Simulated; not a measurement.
# Hybrid functionals on diamond-structure Si, size series (64 atoms), part 2 of 3

Aim: see how levels and forces of diamond-structure Si, size series (64 atoms) change from semilocal to hybrid functionals, and at what cost.

Kohn-Sham DFT, PBE, PAW (set soft_2), plane waves.

The cell: 64 Si. Only the Γ point is sampled, in a cell whose shortest periodic width is 11 Å.

So far. Step 3 (Functional HSE06): Forces differ from the reference by 52 meV/Å r.m.s., 6.4 % of their size; the pressure by -1.5 GPa and the gap by +0.60 eV. It took 98 s and 21 cycles; the reference's time can't be set against it, since the two runs asked for unlike analyses.

**4. Functional r2SCAN (500 eV)**

The meta-GGA r2SCAN uses the kinetic energy density as well as the density and its gradient. Besides, the cutoff goes from 420 to 500 eV.

This step: Kohn-Sham DFT, r2SCAN, PAW (set soft_2), plane waves.

Contents of input.yaml:

```yaml
crystal:
  lattice:
    - [10.862, 0.0, 0.0]
    - [0.0, 10.862, 0.0]
    - [0.0, 0.0, 10.862]
  atoms:
    [... the 64 atom lines of step 2 ...]
kpoints:
  mp_grid: { grid: [1, 1, 1] }
hamiltonian:
  xc: r2scan
scf:
  occupations: { method: fixed }
output:
  forces: true
  stress: true
  populations: true
  dos:
    method: { smearing: { sigma: 0.08 } }
    de: 0.1
    projected: { site_lists: { Si: [Si] } }
  eigenvalues: true
```

Run with:

```
dft run input.yaml --threads 4 --pin off --max-ram 8192MiB --backend cpu --events-out ev --progress --plain --runs-dir out
```

Log:

```text
[...]
Crystal: 64 atoms, lattice volume = 1281.532 Å³
Basis set: ecut = 500 eV, 32531 PW (Γ), exchange–correlation on 320×320×320 points (64 copies of the dense FFT grid, shifted against one another)
Bands: 192, of which v1, the nominal top of the filled ones, is band 128 counted from 1 (127 counted from 0)
Symmetry: 1 space group operations
[...]
k-points: 1
[...]
SCF iter   1: F=—  HF=-40889.826892 eV  |F-HF|=—  |Δ(HF+E_count)|=         —  Δρ=4.85e-3  dr2=2.14e-1  dr2_τ=4.54e-1  ethr=1.77e-3  ⟨swp⟩=5.0  Hψ=713  notcnv=0  defer=58
[...]
SCF iter   6: F=—  HF=-40890.419508 eV  |F-HF|=—  |Δ(HF+E_count)|=   6.71e-5  Δρ=6.42e-6  dr2=6.36e-7  dr2_τ=1.33e-8  ethr=4.34e-9  ⟨swp⟩=2.0  Hψ=262  notcnv=0  defer=58
SCF iter   7: F=-40890.419509 eV  HF=-40890.419509 eV  |F-HF|=8.72e-9  |Δ(HF+E_count)|=   5.07e-7  Δρ=1.15e-6  dr2=2.64e-8  dr2_τ=6.20e-10  ethr=3.91e-11  ⟨swp⟩=27.0  Hψ=1682  notcnv=0
SCF 1 converged in 7 iterations: F = -40890.419509 eV  dr2 = 2.64e-8
[...]
SCF converged after 7 iterations
Free energy (F): -40890.419509 eV
[...]
Internal energy: -40890.419509 eV  (E = F + TS)
E sigma→0 (E₀):  -40890.419509 eV
Fermi energy:    6.322305 eV
[...]
Σ components = -40890.419509   (vs F -40890.419509, Δ=0.00e0)
--- Forces (eV/Å), atoms counted from 1 ---
  atom   1  Si     1.01300052     0.84880202     0.25699221
  atom   2  Si    -0.81346399     0.76108034    -0.98337466
  atom   3  Si     1.77427185     0.29478751    -0.59850376
  atom   4  Si    -0.53381803     0.68387621    -1.48924213
[...]
atom  64  Si     0.72282739     0.44786492     1.22628597
  max |Σ_I F_I| component: 1.01e-5 eV/Å
--- Stress (GPa, compression-positive) ---
        2.173105       0.781690      -0.083579
        0.781690       2.237608      -0.313614
       -0.083579      -0.313614       2.109788
  P = ⅓ Tr σ = 2.1735 GPa (21.735 kbar)
--- Band table (eV) ---
[...]
--- Löwdin populations: 64 sites ---
  site symbol       q [e]
     0     Si      3.9642
     1     Si      3.9732
     2     Si      3.9560
[...]
63     Si      3.9721
  spilling = 0.009957 (of n_electrons = 256.000000)
```

The job ended after 21 s (4 threads of Arm Neoverse V2, shared host; peak memory 2.7 GiB; 83 s of CPU time).

Forces differ from the reference by 32 meV/Å r.m.s., 3.9 % of their size; the pressure by -1.3 GPa and the gap by +0.18 eV. It took 21 s and 7 cycles; the reference's time can't be set against it, since the two runs asked for unlike analyses.

**5. Functional LDA**

LDA has no gradient correction and tends to overbind.

This step: Kohn-Sham DFT, LDA, PAW (set soft_2), plane waves.

Changes to input.yaml since step 4:

```diff
@@ -10,3 +10,3 @@
 hamiltonian:
-  xc: r2scan
+  xc: lda
 scf:
```

Log:

```text
[...]
Crystal: 64 atoms, lattice volume = 1281.532 Å³
Basis set: ecut = 420 eV, 25173 PW (Γ)
Bands: 192, of which v1, the nominal top of the filled ones, is band 128 counted from 1 (127 counted from 0)
Symmetry: 1 space group operations
[...]
k-points: 1
[...]
SCF iter   1: F=—  HF=-38943.363535 eV  |F-HF|=—  |Δ(HF+E_count)|=         —  Δρ=3.97e-3  dr2=2.19e-1  ethr=1.77e-3  ⟨swp⟩=5.0  Hψ=713  notcnv=0  defer=58
[...]
SCF iter   6: F=—  HF=-38943.261095 eV  |F-HF|=—  |Δ(HF+E_count)|=   4.74e-7  Δρ=3.27e-6  dr2=2.22e-7  ethr=2.13e-9  ⟨swp⟩=2.0  Hψ=205  notcnv=0  defer=58
SCF iter   7: F=-38943.261095 eV  HF=-38943.261095 eV  |F-HF|=7.08e-9  |Δ(HF+E_count)|=   5.10e-8  Δρ=7.90e-7  dr2=1.72e-8  ethr=3.91e-11  ⟨swp⟩=27.0  Hψ=1626  notcnv=0
SCF 1 converged in 7 iterations: F = -38943.261095 eV  dr2 = 1.72e-8
[...]
SCF converged after 7 iterations
Free energy (F): -38943.261095 eV
[...]
Internal energy: -38943.261095 eV  (E = F + TS)
E sigma→0 (E₀):  -38943.261095 eV
Fermi energy:    6.216833 eV
[...]
Σ components = -38943.261095   (vs F -38943.261095, Δ=0.00e0)
--- Forces (eV/Å), atoms counted from 1 ---
  atom   1  Si     0.93061788     0.80174758     0.19925224
  atom   2  Si    -0.75626743     0.70608709    -0.91241821
  atom   3  Si     1.64136961     0.26818660    -0.55349175
  atom   4  Si    -0.51310923     0.61046672    -1.37008040
[...]
atom  64  Si     0.68283562     0.42759381     1.13155518
  max |Σ_I F_I| component: 6.72e-6 eV/Å
--- Stress (GPa, compression-positive) ---
       -0.124675       0.740602      -0.080409
        0.740602      -0.064989      -0.295087
       -0.080409      -0.295087      -0.202937
  P = ⅓ Tr σ = -0.1309 GPa (-1.309 kbar)
--- Band table (eV) ---
[...]
--- Löwdin populations: 64 sites ---
  site symbol       q [e]
     0     Si      3.9683
     1     Si      3.9776
     2     Si      3.9584
[...]
63     Si      3.9781
  spilling = 0.008982 (of n_electrons = 256.000000)
```

Wall time 6.7 s (4 threads); peak memory 0.93 GiB; 25 s of CPU time.

Forces differ from the reference by 37 meV/Å r.m.s., 4.5 % of their size; the pressure by -3.6 GPa and the gap by -0.11 eV.

**6. Functional HSE06, support functions**

HSE06 mixes in a quarter of exact exchange at short range, which counters self-interaction, at a higher cost. Besides, the basis becomes support functions.

This step: Kohn-Sham DFT, HSE06, PAW (set soft_2), localised support functions (medium).

input.yaml, the sections that differ from step 5:

```yaml
hamiltonian:
  xc: hse06
scf:
  occupations: { method: fixed }
  eigensolver: { kind: { support_functions: { accuracy: medium } } }
  max_iter: 150
output:
  forces: true
  stress: true
  populations: true
  dos:
    method: { smearing: { sigma: 0.08 } }
    de: 0.1
    projected: { site_lists: { Si: [Si] } }
# crystal, kpoints: as in step 5
```

Log:

```text
Warning: scf.eigensolver.kind.support_functions: disabling space-group detection — the functions' gradient is summed over unrotated k-points, so no spatial operation reduces the k-mesh or symmetrises the density; time reversal is kept, so that k and −k are solved as one point where they differ and the mesh holds both, and exact exchange and, on two spinor components, a DFT+U term hold to it where the run has them: [...]
settings of this run that can trade accuracy for cost: scf.eigensolver.kind.support_functions [...]
[...]
Crystal: 64 atoms, lattice volume = 1281.532 Å³
Basis set: ecut = 420 eV, 25173 PW (Γ), exchange–correlation on 150×150×150 points (8 copies of the dense FFT grid, shifted against one another)
Bands: 154, of which v1, the nominal top of the filled ones, is band 128 counted from 1 (127 counted from 0)
Symmetry: 1 space group operations
k-points: 1
[...]
Eigensolver: Support functions (medium, 48×48×48 points, laid for a spacing of at most 0.257060 Å, radius 4.414845 Å, 0 species' potentials softened for the grid, 1 wholly corrected for its errors in the mean over positions, 1 with the egg-box correction, [...]
[...]
Frozen-core exchange: fock
SCF iter   1: F=—  HF=-40710.146057 eV  |F-HF|=—  |Δ(HF+E_count)|=         —  Δρ=4.54e-2  dr2=2.34e1  ethr=1.00e-1
[...]
SCF iter   9: F=—  HF=-40713.334683 eV  |F-HF|=—  |Δ(HF+E_count)|=   4.01e-4  Δρ=8.81e-6  dr2=1.48e-6  ethr=5.60e-9  κ⁻¹=3.7e-8(r=7)
SCF iter  10: F=-40713.334791 eV  HF=-40713.334791 eV  |F-HF|=2.65e-8  |Δ(HF+E_count)|=   1.08e-4  Δρ=2.13e-6  dr2=6.28e-8  ethr=5.79e-10
WARN: the long-range part of the exchange is summed on a coarse grid, whose error, but for compensation charges, is estimated at 0.032 meV an atom where the functions' level promises 1.000, 0.042 r.m.s. per atom where the level's tight bound on forces allows 0.062, [...]
No other occupation of the levels around the gap (1.044 eV) was tried. Of the excitations found among 13 occupied and 13 unoccupied levels over 3.59 eV the one that comes closest to being self-consistent, from an occupied level near Si atom 57 (100 % of it band 127) into an unoccupied one near Si atom 60 (100 % of it band 128), [...]
SCF 1 converged in 10 iterations: F = -40713.335243 eV  dr2 = 6.28e-8
[...]
output.dos: on the support functions the solved levels are converged up to 2.055 eV from the Fermi level, so that the curves end at 1.570 eV, below the run's highest bands: a larger scf.n_extra_bands or scf.max_iter (beside forces or a stress its default or more) can extend them
SCF converged after 10 iterations
[...]
Free energy (F): -40713.335243 eV
Frozen-core exchange: fock
[...]
Internal energy: -40713.335243 eV  (E = F + TS)
E sigma→0 (E₀):  -40713.335243 eV
Fermi energy:    6.035859 eV
[...]
Σ components = -40713.335243   (vs F -40713.335243, Δ=0.00e0)
Long-range exchange: its coarse grid errs by some 2.1e-3 eV a cell, by an estimate without the compensation charges of PAW files and what lies past its reach
--- Forces (eV/Å), atoms counted from 1 ---
  atom   1  Si     1.03548002     0.86831756     0.26144313
  atom   2  Si    -0.84540992     0.78180594    -1.01092949
  atom   3  Si     1.82029601     0.30479228    -0.60622032
  atom   4  Si    -0.54202834     0.69521784    -1.52929820
[...]
atom  64  Si     0.73795845     0.45566097     1.25568432
  max |Σ_I F_I| component: 1.12e-3 eV/Å
--- Stress (GPa, compression-positive) ---
        1.884515       0.802774      -0.081293
        0.802774       1.950010      -0.321368
       -0.081292      -0.321364       1.826537
  P = ⅓ Tr σ = 1.8870 GPa (18.870 kbar)
--- Band table (eV) ---
[...]
guard bands above this table: 14 of the run's 154 bands (output.publish_guard_bands: true publishes all)
--- Löwdin populations: 64 sites ---
  site symbol       q [e]
     0     Si      3.9658
     1     Si      3.9740
     2     Si      3.9572
[...]
63     Si      3.9719
  spilling = 0.009781 (of n_electrons = 256.000000)
[...]
```

Run time: 3.1 min. Hardware: 4 threads; peak memory 5.9 GiB.

The program notes that the band table was not solved further than the SCF left it and it switched symmetry off. Further notices: coarse exchange grid error.

Keys that differ from the reference: hamiltonian.xc = "hse06", support_functions.accuracy = "medium" and scf.max_iter = 150.

Forces differ from the reference by 52 meV/Å r.m.s., 6.4 % of their size; the pressure by -1.6 GPa and the gap by +0.60 eV. It took 3.1 min and 10 cycles; the reference's time can't be set against it, since the two runs asked for unlike analyses. The two runs also began from different starting densities, which bears on cycles and time. Against plane waves with the same functional the forces differ by 0.074 meV/Å r.m.s.

**7. Functional PBE0**

PBE0 mixes in a quarter of exact exchange at all ranges.

This step: Kohn-Sham DFT, PBE0, PAW (set soft_2), plane waves.

input.yaml, the sections that differ from step 6:

```yaml
hamiltonian:
  xc: pbe0
scf:
  occupations: { method: fixed }
output:
  forces: true
  stress: true
  populations: true
  dos:
    method: { smearing: { sigma: 0.08 } }
    de: 0.1
    projected: { site_lists: { Si: [Si] } }
  eigenvalues: true
# crystal, kpoints: as in step 6
```

Log:

```text
[...]
Crystal: 64 atoms, lattice volume = 1281.532 Å³
Basis set: ecut = 420 eV, 25173 PW (Γ), exchange–correlation on 150×150×150 points (8 copies of the dense FFT grid, shifted against one another)
Bands: 192, of which v1, the nominal top of the filled ones, is band 128 counted from 1 (127 counted from 0)
Symmetry: 1 space group operations
[...]
k-points: 1
[...]
SCF iter   1: F=—  HF=-40681.555194 eV  |F-HF|=—  |Δ(HF+E_count)|=         —  Δρ=2.35e-3  dr2=1.06e-1  ethr=1.77e-3  ⟨swp⟩=13.0  Hψ=1159  notcnv=0
[...]
SCF iter   6: F=—  HF=-40681.541552 eV  |F-HF|=—  |Δ(HF+E_count)|=   5.60e-5  Δρ=5.66e-5  dr2=2.74e-5  ethr=1.07e-8  ⟨swp⟩=4.0  Hψ=971  notcnv=0
SCF iter   7: F=-40681.541591 eV  HF=-40681.541598 eV  |F-HF|=6.93e-6  |Δ(HF+E_count)|=   4.62e-5  Δρ=1.58e-5  dr2=1.25e-5  ethr=1.07e-8  ⟨swp⟩=4.0  Hψ=646  notcnv=0
SCF 1 stopped early in 7 iterations: F = -40681.541591 eV  dr2 = 1.25e-5
[...]
Exchange kernel: α = 0.2500, full range, Wigner–Seitz truncation, v(0) = 4043.5468 eV·Å³, q-mesh 1×1×1, nearest image of the exchange supercell L = 10.86 Å, pair-density grid 40×40×40, without the augmentation charges, whose exchange is taken in its separable form (sized by the pseudopotential files, 75×75×75 at the most)
Frozen-core exchange: fock
SCF iter   1: F=—  HF=-40724.393485 eV  |F-HF|=—  |Δ(HF+E_count)|=         —  Δρ=2.91e-3  dr2=8.75e-2  ethr=4.90e-8  ⟨swp⟩=11.0  Hψ=1476  notcnv=0
[...]
SCF iter   7: F=—  HF=-40724.512332 eV  |F-HF|=—  |Δ(HF+E_count)|=   1.65e-4  Δρ=3.79e-5  dr2=1.02e-4  ethr=4.90e-8  ⟨swp⟩=5.0  Hψ=628  notcnv=0
SCF iter   8: F=-40724.512753 eV  HF=-40724.512795 eV  |F-HF|=4.12e-5  |Δ(HF+E_count)|=   4.62e-4  Δρ=4.45e-5  dr2=5.75e-5  ethr=8.69e-9  ⟨swp⟩=5.0  Hψ=764  notcnv=0
SCF 2 stopped early in 8 iterations: F = -40724.512753 eV  dr2 = 5.75e-5
[...]
hybrid outer 1: dexx = +1.980e-1 eV, tail = 1.47e-4 eV
[...]
Frozen-core exchange: fock
SCF iter   1: F=—  HF=-40724.510686 eV  |F-HF|=—  |Δ(HF+E_count)|=         —  Δρ=1.33e-5  dr2=8.56e-6  ethr=2.87e-7  ⟨swp⟩=3.0  Hψ=427  notcnv=0
[...]
SCF iter   6: F=—  HF=-40724.510691 eV  |F-HF|=—  |Δ(HF+E_count)|=   6.43e-9  Δρ=7.11e-7  dr2=6.70e-8  ethr=2.89e-11  ⟨swp⟩=7.0  Hψ=590  notcnv=0
SCF iter   7: F=-40724.510691 eV  HF=-40724.510691 eV  |F-HF|=6.98e-9  |Δ(HF+E_count)|=   1.41e-8  Δρ=2.57e-7  dr2=8.17e-9  ethr=2.50e-11  ⟨swp⟩=7.0  Hψ=515  notcnv=0
SCF 3 converged in 7 iterations: F = -40724.510691 eV  dr2 = 8.17e-9
[...]
Free energy (F): -40724.510691 eV
Frozen-core exchange: fock
[...]
Internal energy: -40724.510691 eV  (E = F + TS)
E sigma→0 (E₀):  -40724.510691 eV
Fermi energy:    5.684116 eV
[...]
Σ components = -40724.510691   (vs F -40724.510691, Δ=-7.28e-12)
--- Forces (eV/Å), atoms counted from 1 ---
  atom   1  Si     1.04141415     0.87081585     0.26564777
  atom   2  Si    -0.84997821     0.78573491    -1.01620327
  atom   3  Si     1.82913674     0.30579325    -0.60800138
  atom   4  Si    -0.54280210     0.69980358    -1.53782683
[...]
atom  64  Si     0.74005462     0.45667780     1.26273205
  max |Σ_I F_I| component: 7.47e-6 eV/Å
--- Stress (GPa, compression-positive) ---
        1.710254       0.804985      -0.080959
        0.804985       1.775915      -0.322373
       -0.080959      -0.322373       1.653267
  P = ⅓ Tr σ = 1.7131 GPa (17.131 kbar)
--- Band table (eV) ---
[...]
--- Löwdin populations: 64 sites ---
  site symbol       q [e]
     0     Si      3.9659
     1     Si      3.9741
     2     Si      3.9574
[...]
63     Si      3.9718
  spilling = 0.009765 (of n_electrons = 256.000000)
```

Elapsed: 1.7 min, on 4 threads; peak memory 2.3 GiB.

Forces differ from the reference by 56 meV/Å r.m.s., 7.0 % of their size; the pressure by -1.7 GPa and the gap by +1.3 eV. It took 1.7 min and 22 cycles; the reference's time can't be set against it, since the two runs asked for unlike analyses.

**8. Functional PBEsol**

PBEsol restores the gradient expansion of exchange for slowly varying densities and usually gives shorter bonds in solids than PBE.

This step: Kohn-Sham DFT, PBEsol, PAW (set soft_2), plane waves.

Changes to input.yaml since step 7:

```diff
@@ -10,3 +10,3 @@
 hamiltonian:
-  xc: pbe0
+  xc: pbesol
 scf:
```

Log:

```text
[...]
Crystal: 64 atoms, lattice volume = 1281.532 Å³
Basis set: ecut = 420 eV, 25173 PW (Γ), exchange–correlation on 150×150×150 points (8 copies of the dense FFT grid, shifted against one another)
Bands: 192, of which v1, the nominal top of the filled ones, is band 128 counted from 1 (127 counted from 0)
Symmetry: 1 space group operations
[...]
k-points: 1
[...]
SCF iter   1: F=—  HF=-39765.327855 eV  |F-HF|=—  |Δ(HF+E_count)|=         —  Δρ=1.33e-3  dr2=2.41e-2  ethr=1.77e-3  ⟨swp⟩=5.0  Hψ=713  notcnv=0  defer=58
[...]
SCF iter   6: F=—  HF=-39765.327141 eV  |F-HF|=—  |Δ(HF+E_count)|=   5.26e-7  Δρ=2.65e-6  dr2=1.50e-7  ethr=1.52e-9  ⟨swp⟩=2.0  Hψ=205  notcnv=0  defer=58
SCF iter   7: F=-39765.327141 eV  HF=-39765.327141 eV  |F-HF|=1.93e-9  |Δ(HF+E_count)|=   6.19e-8  Δρ=6.81e-7  dr2=1.18e-8  ethr=3.91e-11  ⟨swp⟩=26.0  Hψ=1623  notcnv=0
SCF 1 converged in 7 iterations: F = -39765.327141 eV  dr2 = 1.18e-8
[...]
SCF converged after 7 iterations
Free energy (F): -39765.327141 eV
[...]
Internal energy: -39765.327141 eV  (E = F + TS)
E sigma→0 (E₀):  -39765.327141 eV
Fermi energy:    6.347912 eV
[...]
Σ components = -39765.327141   (vs F -39765.327141, Δ=0.00e0)
--- Forces (eV/Å), atoms counted from 1 ---
  atom   1  Si     0.94341733     0.83980111     0.18385718
  atom   2  Si    -0.78483455     0.72706288    -0.94076678
  atom   3  Si     1.68699465     0.28857706    -0.57927772
  atom   4  Si    -0.52464751     0.61629779    -1.39690903
[...]
atom  64  Si     0.70531251     0.43859190     1.14733690
  max |Σ_I F_I| component: 4.42e-6 eV/Å
--- Stress (GPa, compression-positive) ---
        1.576076       0.783937      -0.080263
        0.783937       1.637632      -0.311682
       -0.080263      -0.311682       1.493864
  P = ⅓ Tr σ = 1.5692 GPa (15.692 kbar)
--- Band table (eV) ---
[...]
--- Löwdin populations: 64 sites ---
  site symbol       q [e]
     0     Si      3.9683
     1     Si      3.9776
     2     Si      3.9587
[...]
63     Si      3.9781
  spilling = 0.008948 (of n_electrons = 256.000000)
```

Run time: 7.2 s. Hardware: 4 threads; peak memory 1 GiB.

Forces differ from the reference by 17 meV/Å r.m.s., 2.1 % of their size; the pressure by -1.9 GPa and the gap by -0.11 eV.

[end of part 2 of 3]

[Logs are printed without paths, hosts, clocks, repeated set-up lines and the standing remarks that a program may print on its own settings, such as how far it seeks lower states.]

[Hosts, paths, dates, database ids (printed as entryN), source tags and the programs' standing remarks are cut or masked in the printed files.]
